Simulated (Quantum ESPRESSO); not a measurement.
# Collinear magnetic orders of V2CuO6 with Quantum ESPRESSO

A self-consistent run ends on one state, which hangs on the start. Several orders of V2CuO6 are started in Quantum ESPRESSO and their energies compared.

Main program and level: Quantum ESPRESSO 7.5; PBEsol; plane waves with GBRV 1.5 PBEsol potentials, no spin-orbit coupling.

## 1. The structure

The cell holds 9 atoms: 2 V, 1 Cu and 6 O. Its edges and angles: a = 3.654 Å, b = 4.968 Å, c = 6.796 Å, α = 76.7°, β = 85.4°, γ = 74.0°.

The cell comes from Materials Project 2023-11-01, a database of computed structures, and need not be the stable phase.

## 2. Start 1: ferro +++

The signs are those of the starting moments on the seeded atoms, the atoms that are given a moment.

pw.in reads:

```
&CONTROL
  calculation = 'scf'
  prefix = 'pwscf'
  outdir = './tmp'
  pseudo_dir = './pseudo'
  disk_io = 'nowf'
/
&SYSTEM
  ibrav = 0
  celldm(1) = 8
  nat = 9
  ntyp = 3
  ecutwfc = 40
  ecutrho = 280
  nbnd = 56
  occupations = 'smearing'
  smearing = 'fd'
  degauss = 0.00367493
  nspin = 2
  starting_magnetization(1) = 0.1538
  starting_magnetization(2) = 0.0526
  starting_magnetization(3) = 0
/
&ELECTRONS
  conv_thr = 1.8d-08
  electron_maxstep = 150
  mixing_beta = 0.3
/
ATOMIC_SPECIES
V      50.9415 v_pbesol_v1.4.uspp.F.UPF
Cu     63.5460 cu_pbesol_v1.2.uspp.F.UPF
O      15.9990 o_pbesol_v1.2.uspp.F.UPF
CELL_PARAMETERS alat
   0.8632249380987    0.0000000000000    0.0000000000000
   0.3234535992355    1.1280024162301    0.0000000000000
   0.1294640910237    0.3462176696912    1.5620715393279
ATOMIC_POSITIONS crystal
V       0.1989040000    0.5609090000    0.6759640000
V       0.8010960000    0.4390910000    0.3240360000
Cu      0.0000000000    0.0000000000    0.0000000000
O       0.0668750000    0.8799460000    0.7492270000
O       0.9331250000    0.1200540000    0.2507730000
O       0.2695330000    0.2905740000    0.8840410000
O       0.7304670000    0.7094260000    0.1159590000
O       0.2852290000    0.4451080000    0.4058540000
O       0.7147710000    0.5548920000    0.5941460000
K_POINTS automatic
6 6 6 0 0 0
```

Run with:

```console
$ OMP_NUM_THREADS=1 mpirun -n 4 pw.x -nk 4 -in pw.in > pw.out
```

The log of the run:

```text
Program PWSCF v.7.5 starts

     Message from routine setup:
     using ibrav=0 with symmetry is DISCOURAGED, use correct ibrav instead

     K-points division:     npool     =       4
     Subspace diagonalization in iterative solution of the eigenvalue problem:

     G-vector sticks info
     --------------------
     sticks:   dense  smooth     PW     G-vecs:    dense   smooth      PW
     Sum        1387     787    243                61615    26595    4467

     Using Slab Decomposition

     bravais-lattice index     =            0
     lattice parameter (alat)  =       8.0000  a.u.
     unit-cell volume          =     778.7622 (a.u.)^3
     number of atoms/cell      =            9
     number of atomic types    =            3
     number of electrons       =        81.00
     number of Kohn-Sham states=           56
     kinetic-energy cutoff     =      40.0000  Ry
     charge density cutoff     =     280.0000  Ry
     scf convergence threshold =      1.8E-08
     mixing beta               =       0.3000
     number of iterations used =            8  plain     mixing
     Exchange-correlation= SLA  PW   PSX  PSC
                           (   1   4  10   8   0   0   0)

     celldm(1)=   8.000000  celldm(2)=   0.000000  celldm(3)=   0.000000
     celldm(4)=   0.000000  celldm(5)=   0.000000  celldm(6)=   0.000000

     crystal axes: (cart. coord. in units of alat)
               a(1) = (   0.863225   0.000000   0.000000 )
               a(2) = (   0.323454   1.128002   0.000000 )
               a(3) = (   0.129464   0.346218   1.562072 )

     reciprocal axes: (cart. coord. in units 2 pi/alat)
               b(1) = (  1.158447 -0.332183 -0.022387 )
               b(2) = (  0.000000  0.886523 -0.196489 )
               b(3) = (  0.000000  0.000000  0.640176 )

     PseudoPot. # 1 for V  read from file:
     v_pbesol_v1.4.uspp.F.UPF
     Pseudo is Ultrasoft + core correction, Zval = 13.0
     Generated by new atomic code, or converted to UPF format
     Using radial grid of  853 points,  6 beta functions with:
                l(1) =   0
                l(2) =   0
                l(3) =   1
                l(4) =   1
                l(5) =   2
                l(6) =   2
     Q(r) pseudized with  8 coefficients,  rinner =    1.100   1.100   1.100
                                                       1.100   1.100

     PseudoPot. # 2 for Cu read from file:
     cu_pbesol_v1.2.uspp.F.UPF
     Pseudo is Ultrasoft + core correction, Zval = 19.0
     Generated by new atomic code, or converted to UPF format
     Using radial grid of  867 points,  6 beta functions with:
                l(1) =   0
                l(2) =   0
                l(3) =   1
                l(4) =   1
                l(5) =   2
                l(6) =   2
     Q(r) pseudized with  8 coefficients,  rinner =    1.150   1.150   1.150
                                                       1.150   1.150

     PseudoPot. # 3 for O  read from file:
     o_pbesol_v1.2.uspp.F.UPF
     Pseudo is Ultrasoft + core correction, Zval =  6.0
     Generated by new atomic code, or converted to UPF format
     Using radial grid of  737 points,  5 beta functions with:
                l(1) =   0
                l(2) =   0
                l(3) =   1
                l(4) =   1
                l(5) =   2
     Q(r) pseudized with  8 coefficients,  rinner =    0.900   0.900   0.900
                                                       0.900   0.900

     atomic species   valence    mass     pseudopotential
     V                13.00    50.94150     V ( 1.00)
     Cu               19.00    63.54600     Cu( 1.00)
     O                 6.00    15.99900     O ( 1.00)

     Starting magnetic structure
     atomic species   magnetization
     V               0.154
     Cu              0.053
     O               0.000

      2 Sym. Ops., with inversion, found

   Cartesian axes

     site n.     atom                  positions (alat units)
         1        V      tau(   1) = (   0.4406400   0.8667374   1.0559041  )
         2        V      tau(   2) = (   0.8755026   0.6074827   0.5061674  )
         3        Cu     tau(   3) = (   0.0000000   0.0000000   0.0000000  )
         4        O      tau(   4) = (   0.4393479   1.2519768   1.1703462  )
         5        O      tau(   5) = (   0.8767948   0.2222432   0.3917254  )
         6        O      tau(   6) = (   0.4411064   0.6338388   1.3809353  )
         7        O      tau(   7) = (   0.8750363   0.8403813   0.1811363  )
         8        O      tau(   8) = (   0.4427321   0.6425967   0.6339730  )
         9        O      tau(   9) = (   0.8734105   0.8316234   0.9280986  )

     number of k points=   112  Fermi-Dirac smearing, width (Ry)=  0.0037

     Number of k-points >= 100: set verbosity='high' to print them.

     Dense  grid:    61615 G-vectors     FFT dimensions: (  40,  54,  72)

     Smooth grid:    26595 G-vectors     FFT dimensions: (  27,  40,  54)

     Check: negative core charge=   -0.000003
     Generating pointlists ...
     new r_m :   0.1649 (alat units)  1.3195 (a.u.) for type    1
     new r_m :   0.1859 (alat units)  1.4869 (a.u.) for type    2
     new r_m :   0.1649 (alat units)  1.3195 (a.u.) for type    3

     Initial potential from superposition of free atoms

     starting charge      79.9977, renormalised to      81.0000

     negative rho (up, down):  7.051E-04 5.121E-04
     Starting wfcs are   57 randomized atomic wfcs

     Self-consistent Calculation

     iteration #  1     ecut=    40.00 Ry     beta= 0.30
     Davidson diagonalization with overlap
     ethr =  1.00E-02,  avg # of iterations =  4.8

     negative rho (up, down):  1.076E-03 9.592E-04

     total energy              =    -884.52297162 Ry
     estimated scf accuracy    <       8.73022002 Ry

     total magnetization       =     0.50 Bohr mag/cell
     absolute magnetization    =     0.75 Bohr mag/cell

     iteration #  2     ecut=    40.00 Ry     beta= 0.30
     Davidson diagonalization with overlap
     ethr =  1.00E-02,  avg # of iterations =  2.3

     negative rho (up, down):  8.005E-04 7.594E-04

     total energy              =    -878.73987313 Ry
     estimated scf accuracy    <     110.88998426 Ry

     total magnetization       =     1.66 Bohr mag/cell
     absolute magnetization    =     1.83 Bohr mag/cell

     iteration #  3     ecut=    40.00 Ry     beta= 0.30
     Davidson diagonalization with overlap
     ethr =  1.00E-02,  avg # of iterations =  2.0

     negative rho (up, down):  8.024E-04 8.453E-04

     total energy              =    -887.42462088 Ry
     estimated scf accuracy    <       2.66856539 Ry

     total magnetization       =     0.36 Bohr mag/cell
     absolute magnetization    =     0.78 Bohr mag/cell

     [... further iterations left out ...]

     iteration # 16     ecut=    40.00 Ry     beta= 0.30
     Davidson diagonalization with overlap
     ethr =  1.82E-09,  avg # of iterations =  2.0

     negative rho (up, down):  1.055E-03 1.115E-03

     total energy              =    -887.23599499 Ry
     estimated scf accuracy    <       0.00000059 Ry

     total magnetization       =     0.99 Bohr mag/cell
     absolute magnetization    =     1.07 Bohr mag/cell

     iteration # 17     ecut=    40.00 Ry     beta= 0.30
     Davidson diagonalization with overlap
     ethr =  7.23E-10,  avg # of iterations =  2.0

     negative rho (up, down):  1.055E-03 1.115E-03

     total energy              =    -887.23599525 Ry
     estimated scf accuracy    <       0.00000020 Ry

     total magnetization       =     0.99 Bohr mag/cell
     absolute magnetization    =     1.07 Bohr mag/cell

     iteration # 18     ecut=    40.00 Ry     beta= 0.30
     Davidson diagonalization with overlap
     ethr =  2.43E-10,  avg # of iterations =  1.7

     negative rho (up, down):  1.055E-03 1.115E-03

     total energy              =    -887.23599529 Ry
     estimated scf accuracy    <       0.00000004 Ry

     total magnetization       =     0.99 Bohr mag/cell
     absolute magnetization    =     1.07 Bohr mag/cell

     iteration # 19     ecut=    40.00 Ry     beta= 0.30
     Davidson diagonalization with overlap
     ethr =  5.47E-11,  avg # of iterations =  2.0

     negative rho (up, down):  1.055E-03 1.115E-03

     Magnetic moment per site  (integrated on atomic sphere of radius R)
     atom   1 (R=0.165)  charge=  8.7433  magn=  0.0356
     atom   2 (R=0.165)  charge=  8.7433  magn=  0.0356
     atom   3 (R=0.186)  charge= 16.2660  magn=  0.5476
     atom   4 (R=0.165)  charge=  4.6271  magn=  0.0671
     atom   5 (R=0.165)  charge=  4.6271  magn=  0.0671
     atom   6 (R=0.165)  charge=  4.6256  magn=  0.0705
     atom   7 (R=0.165)  charge=  4.6256  magn=  0.0705
     atom   8 (R=0.165)  charge=  4.6747  magn=  0.0095
     atom   9 (R=0.165)  charge=  4.6747  magn=  0.0095

     End of self-consistent calculation

     Number of k-points >= 100: set verbosity='high' to print the bands.

     the Fermi energy is     5.8033 ev

!    total energy              =    -887.23599531 Ry
     estimated scf accuracy    <       0.00000002 Ry
     smearing contrib. (-TS)   =      -0.00012025 Ry
     internal energy E=F+TS    =    -887.23587506 Ry

     The total energy is F=E-TS. E is the sum of the following terms:
     one-electron contribution =    -664.33982392 Ry
     hartree contribution      =     360.83024680 Ry
     xc contribution           =    -119.61730449 Ry
     ewald contribution        =    -464.10899344 Ry

     total magnetization       =     0.99 Bohr mag/cell
     absolute magnetization    =     1.07 Bohr mag/cell

     convergence has been achieved in  19 iterations

=------------------------------------------------------------------------------=
   JOB DONE.
=------------------------------------------------------------------------------=
```

The job ended after 3.1 min (4 MPI ranks of AMD EPYC 9R14 (Zen 4), shared host; peak memory 1.2 GiB; 13 min of CPU time).

Spin moment in the atom's sphere by atom:

| atom | spin moment in the atom's sphere (μB) |
| --- | --- |
| V1 | 0.036 |
| V2 | 0.036 |
| Cu3 | 0.548 |
| O4 | 0.067 |
| O5 | 0.067 |
| O6 | 0.070 |
| O7 | 0.070 |
| O8 | 0.009 |
| O9 | 0.009 |

This step gave:

```yaml
smearing_term_ts: 0.001636 eV
magnetization: 0.995 μB
absolute_magnetization: 1.07 μB
final_state: ferromagnetic
```

The typed signs were not kept.

[end of part 1 of 2]

[Logs and program files are shortened in this print: banners, set-up blocks, solver, clock and traceback lines can be left out without a mark of their own.]

[Logs are printed without paths, hosts, clocks, repeated set-up lines and the standing remarks that a program may print on its own settings, such as how far it seeks lower states.]

[Hosts, paths, dates, database ids (printed as entryN), source tags and the programs' standing remarks are cut or masked in the printed files.]

[Where a cell is said to come from a database of computed structures, the database is the Materials Project.]
